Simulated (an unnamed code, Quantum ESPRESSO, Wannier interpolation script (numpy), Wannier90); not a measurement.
# Turning the moments of free-standing square Ru monolayer, spacing 2.74 A

Aim: see how the Hall vector of free-standing square Ru monolayer, spacing 2.74 A follows the direction of the moments.

Program: the unnamed code. Level of theory: PBEsol, plane waves, spinors with spin–orbit coupling; Wannier interpolation. Results are calculated unless marked as measured.

Report form: the programs' logs are mostly left out.

## Step 1: Starting point

The cell holds 1 atom: 1 Ru. Cell: a = 2.740 Å, b = 2.740 Å, c = 14.000 Å, α = 90.0°, β = 90.0°, γ = 90.0°. model lattice. Vacuum lies along c.

 

## Step 2: SCF on spinors, the unnamed code

Anomalous and spin Hall currents need spin–orbit coupling here, so the states are spinors from the start. The run fixes the density and the energy scale for the windows of the Wannier step. With the coupling on, the direction of the moments lowers the symmetry and decides which components may be finite. A path through the zone is solved too, as a test for the model.

Starting order: parallel moments, majority spin along (0.00, 0.00, 1.00).

input.yaml

```yaml
crystal:
  lattice:
    - [2.74, 0.0, 0.0]
    - [0.0, 2.74, 0.0]
    - [0.0, 0.0, 14.0]
  atoms:
    - { symbol: Ru, position: [0.0, 0.0, 0.5], spin: 1.5, spin_axis: [0.0, 0.0, 1.0] }
kpoints:
  mp_grid: { grid: [8, 8, 1] }
  band_path:
    path: [[0.0, 0.0, 0.0], [0.0, 0.5, 0.0], [0.5, 0.5, 0.0], [0.0, 0.0, 0.0]]
    npoints: 15
scf:
  occupations: { method: fermi_dirac, width: 0.05 }
  n_extra_bands: 12
  max_iter: 120
hamiltonian:
  xc: pbesol
  pseudopotentials: { kind: nc_fr }
magnetization:
  noncollinear: true
  spin_orbit: true
basis:
  ecutwfc: 910.0
output:
  write_bands: true
  eigenvalues: true
checkpoint:
  write: ck
```

The run is started by

```bash
> dft run input.yaml --threads 2 --pin off --max-ram 6144MiB --backend cpu --events-out ev --progress --plain --runs-dir out
```

The job ended after 63 s (2 threads of Arm Neoverse V1, shared host; peak memory 0.74 GiB; 2.1 min of CPU time).

Read from the output:

* Fermi energy: -1.234 eV
* magnetization: 2.034 μB

The run ends ferromagnetic, in the typed pattern.

The cutoff lies under the one recommended for these potentials, to save time; total energies need not be converged at it.

## Step 3: The Wannier set

The dense sums are done on a tight-binding model made from this coarse mesh. The frozen window covers the Fermi energy, where the model has to be best; the outer window reaches high to give the trial orbitals states to project on.

Trial orbitals: Ru 5s, Ru 5p and Ru 4d (18 spinor functions). The windows are counted from the Fermi energy of the run before: outer to 38.0 eV above it, frozen to 3.0 eV.

input.yaml, the sections that differ from step 2:

```yaml
kpoints:
  mp_grid: { grid: [8, 8, 1] }
checkpoint:
  read: ck
  post_process_only: true
output:
  wannier:
    kmesh: [5, 5, 1]
    projections:
      - { species: Ru, l: s, shell: 5 }
      - { species: Ru, l: p, shell: 5 }
      - { species: Ru, l: d, shell: 4 }
    seedname: w
    disentanglement:
      window: [-5.84, 36.77]
      frozen_window: [-5.84, 1.77]
      conv_tol: 1.0e-07
      mix: 1.0
    minimise: true
    conv_tol: 1.0e-05
    max_iter: 1500
    write_tb: true
    ahc: { kmesh: [20, 20, 1], sigma_tolerance_s_per_cm: 25.0 }
# crystal, scf, hamiltonian, magnetization, basis: as in step 2
```

Run time: 5.1 min. Hardware: 2 threads; peak memory 1.8 GiB.

Numbers from this step:

| Item | Value |
| --- | --- |
| gauge-invariant spread | 16.79 Å² |
| total spread | 20.85 Å² |
| line searches of the spread | 44 |
| subspace iterations | 67 |
| mean miss of frozen states between mesh points | 0.02349 eV |

## Step 4: Interpolation on dense meshes

The Berry curvature peaks sharply where spin–orbit coupling splits states near the Fermi energy, so the sum is repeated on finer meshes, and a temperature smooths the occupation step.

A script picks the subspace from the projections, lowers the spread by a short descent, and takes spin and orbital operators from the orthonormalised projections. Pairs of states closer than 0.02 eV are damped in the spin and orbital sums (the key broadening serves the optics alone). Meshes are rounded to multiples of the Wannier mesh, and the results are averaged over the point group, which imposes its zeros and equalities. The tops of the windows are set anew from the energies on the Wannier mesh. The key l_leaves_out drops the listed p shells from the orbital operator. The cell holds 14.0 Å along the normal, vacuum included. Logs give S/cm of that cell; tables and results give the sheet's conductance, and components with a current or field along the normal have no meaning. The axis is that of the majority spin, which the programs print as a positive magnetization.

berry.in

```
seed = w
model = projections
fermi_energy = -1.23422
temperature = 300
threads = 2
electrons = 8
moments = -0.000 -0.000 1.581
meshes = 60 60 1  125 125 1  190 190 1
reduce_mesh = true
outer_window = -5.84 36.72
frozen_window = -5.84 1.77
subspace_iterations = 15
spread_steps = 150
start = atomic
l_leaves_out = 2  # p shells of the metals
broadening = 0.05
plane = -0.5 -0.5 -0.0  1 0 0  0 1 0
plane_points = 61
node_window = 0.2
node_mesh = 14
tight_binding_limit = true
bands_file = bands.tsv
path = 0 0 0  0 0.5 0  0.5 0.5 0  0 0 0
check_window = 1.5
```

The run is started by

```bash
> python berry.py berry.in
```

The job ended after 8.9 s (2 threads; peak memory 0.24 GiB).

Counting electrons on the dense mesh moves the Fermi energy by -48 meV from the typed one; the mesh and smearing of the self-consistent run and the miss of the model all enter. All sums of the script use the moved value.

The model follows the run's bands within 1.5 eV of the Fermi energy to 18 meV r.m.s. and 111 meV at worst, inside the 50 and 400 meV that were set as limits.

On the meshes from coarse to fine the Hall conductance at 300 K reads -0.353, -0.356 and -0.331 e²/h. The last step changes it by about 8 %.

On the meshes from coarse to fine the spin Hall component z:xy at 300 K reads 0.018, 0.017 and 0.018 (hbar/e) e²/h. The value is small, and the last step changes it by about 0.001.

T = 300 K, mesh [190, 190, 1]. Table of anomalous Hall conductivity, xy by shift of the Fermi energy, zero at the neutral filling:

```
shift of the Fermi energy (eV)  anomalous Hall conductivity, xy (e²/h)
                         -1.50                                  -0.057
                         -1.40                                  -0.894
                         -1.30                                   -1.38
                         -1.20                                  -0.744
                         -1.10                                  -0.619
                         -1.00                                  -0.995
                         -0.90                                  -0.591
                         -0.80                                  -0.785
                         -0.65                                   -1.71
                         -0.55                                   -2.58
                         -0.45                                   -2.66
                         -0.35                                   -1.88
                         -0.25                                   -1.76
                         -0.15                                  -0.967
                         -0.05                                  -0.481
                          0.00                                  -0.331
                          0.05                                  -0.167
                          0.15                                   0.012
                          0.25                                   0.164
                          0.35                                   0.314
                          0.45                                   0.656
                          0.55                                    1.06
                          0.65                                    1.29
                          0.80                                   0.192
                          0.90                                  -0.372
                          1.00                                   0.055
                          1.10                                   0.424
                          1.20                                   0.744
                          1.30                                   0.634
                          1.40                                    0.11
                          1.50                                   0.094
```

T = 300 K, mesh [190, 190, 1]. Spin Hall conductivity, z:xy against shift of the Fermi energy, zero at the neutral filling:

| shift of the Fermi energy (eV) | spin Hall conductivity, z:xy ((hbar/e) e²/h) |
| --- | --- |
| -1.50 | -0.362 |
| -1.35 | -0.267 |
| -1.20 | -1.23 |
| -1.05 | -1.02 |
| -0.95 | 0.058 |
| -0.80 | 0.274 |
| -0.65 | 0.625 |
| -0.50 | 1.05 |
| -0.35 | 0.435 |
| -0.20 | 0.024 |
| -0.05 | 0.006 |
| 0.00 | 0.018 |
| 0.05 | 0.018 |
| 0.20 | -0.12 |
| 0.35 | 0.008 |
| 0.50 | 0.307 |
| 0.65 | 0.578 |
| 0.80 | 0.127 |
| 0.95 | -0.051 |
| 1.05 | 0.15 |
| 1.20 | 0.371 |
| 1.35 | 0.149 |
| 1.50 | -0.066 |

## Step 5: SCF on spinors, the unnamed code

The moments are set along another axis, and the chain is run anew.

Starting order: parallel moments, majority spin along (1.00, 0.00, 0.00).

input.yaml, the sections that differ from step 3:

```yaml
crystal:
  lattice:
    - [2.74, 0.0, 0.0]
    - [0.0, 2.74, 0.0]
    - [0.0, 0.0, 14.0]
  atoms:
    - { symbol: Ru, position: [0.0, 0.0, 0.5], spin: 1.5, spin_axis: [1.0, 0.0, 0.0] }
kpoints:
  mp_grid: { grid: [8, 8, 1] }
  band_path:
    path: [[0.0, 0.0, 0.0], [0.0, 0.5, 0.0], [0.5, 0.5, 0.0], [0.0, 0.0, 0.0]]
    npoints: 15
output:
  write_bands: true
  eigenvalues: true
checkpoint:
  write: ck
# scf, hamiltonian, magnetization, basis: as in step 3
```

The run is started by

```bash
> dft run input.yaml --threads 2 --pin off --max-ram 6144MiB --backend cpu --events-out ev --progress --plain --runs-dir out
```

The job ended after 78 s (2 threads; peak memory 0.82 GiB; 2.6 min of CPU time).

Read from the output:

* Fermi energy: -1.233 eV
* magnetization: 2.038 μB

The run ends ferromagnetic, in the typed pattern.

## Step 6: Wannier functions

The Wannier step is made anew for this run.

Trial orbitals: Ru 5s, Ru 5p and Ru 4d (18 spinor functions). The windows are counted from the Fermi energy of the run before: outer to 38.0 eV above it, frozen to 3.0 eV.

input.yaml, the sections that differ from step 5:

```yaml
kpoints:
  mp_grid: { grid: [8, 8, 1] }
checkpoint:
  read: ck
  post_process_only: true
output:
  wannier:
    kmesh: [5, 5, 1]
    projections:
      - { species: Ru, l: s, shell: 5 }
      - { species: Ru, l: p, shell: 5 }
      - { species: Ru, l: d, shell: 4 }
    seedname: w
    disentanglement: { window: [-5.85, 36.77], frozen_window: [-5.85, 1.77] }
# crystal, scf, hamiltonian, magnetization, basis: as in step 5
```

Run time: 6.2 min. Hardware: 2 threads; peak memory 1.9 GiB.

The run wrote the overlaps, projections and energies for the next step.

## Step 7: Sums over the zone

The script again builds its own model from the overlaps and sums it.

Edit berry.in of step 4 so:

```diff
@@ -2,3 +2,3 @@
 model = projections
-fermi_energy = -1.23422
+fermi_energy = -1.23349
 temperature = 300
@@ -6,7 +6,7 @@
 electrons = 8
-moments = -0.000 -0.000 1.581
+moments = 1.584 0.000 0.000
 meshes = 60 60 1  125 125 1  190 190 1
 reduce_mesh = true
-outer_window = -5.84 36.72
-frozen_window = -5.84 1.77
+outer_window = -5.85 36.76
+frozen_window = -5.85 1.77
 subspace_iterations = 15
```

The run is started by

```bash
> python berry.py berry.in
```

Elapsed: 11 s, on 2 threads; peak memory 0.25 GiB; 17 s of CPU time.

Counting electrons on the dense mesh moves the Fermi energy by -49 meV from the typed one; the mesh and smearing of the self-consistent run and the miss of the model all enter. All sums of the script use the moved value.

The model follows the run's bands within 1.5 eV of the Fermi energy to 19 meV r.m.s. and 122 meV at worst, inside the 50 and 400 meV that were set as limits.

The magnetic point group allows no Hall current in the plane, so the Hall and Nernst sums vanish at every filling.

## Step 8: Side by side

| run | Hall conductance, xy (e²/h) | miss along the path near the Fermi energy, r.m.s. (eV) | core-minutes |
| --- | --- | --- | --- |
| spin along (0.00, 0.00, 1.00) | -0.331 | 0.0181 | 13 |
| spin along (1.00, 0.00, 0.00) | 0 | 0.0192 | 15 |

## Step 9: Results

- Hall conductance, xy, spin along (0.00, 0.00, 1.00): -0.331 e²/h
- Hall conductance, xy, spin along (1.00, 0.00, 0.00): 0 e²/h

In words: The sheet's Hall conductance is -0.331 e²/h with the spin along the normal and 0 e²/h with it in the plane, where the symmetry of this direction forbids it at every filling. Some of the Wannier steps also ran the program's own minimisation, which adds to their cost and isn't used in the sums. The free energy is lowest for spin along (0.00, 0.00, 1.00), by 1.4 meV a cell; on these meshes that difference is a rough guide at best. Only the intrinsic part is computed; wherever there are carriers, scattering adds side-jump and skew parts of either sign. The typed magnetic state was kept; it was not shown to be the lowest, and a real sample may order otherwise. The atoms were not relaxed.

[Logs and program files are shortened in this print: banners, set-up blocks, solver, clock and traceback lines can be left out without a mark of their own.]

[Logs are printed without paths, hosts, clocks, repeated set-up lines and the standing remarks that a program may print on its own settings, such as how far it seeks lower states.]

[Hosts, paths, dates, database ids (printed as entryN), source tags and the programs' standing remarks are cut or masked in the printed files.]

[Where a cell is said to come from a database of computed structures, the database is the Materials Project.]

[Lattice constants of own cells that a recipe calls measured were typed without a cited source.]

[This study's Quantum ESPRESSO runs used version 7.5.]
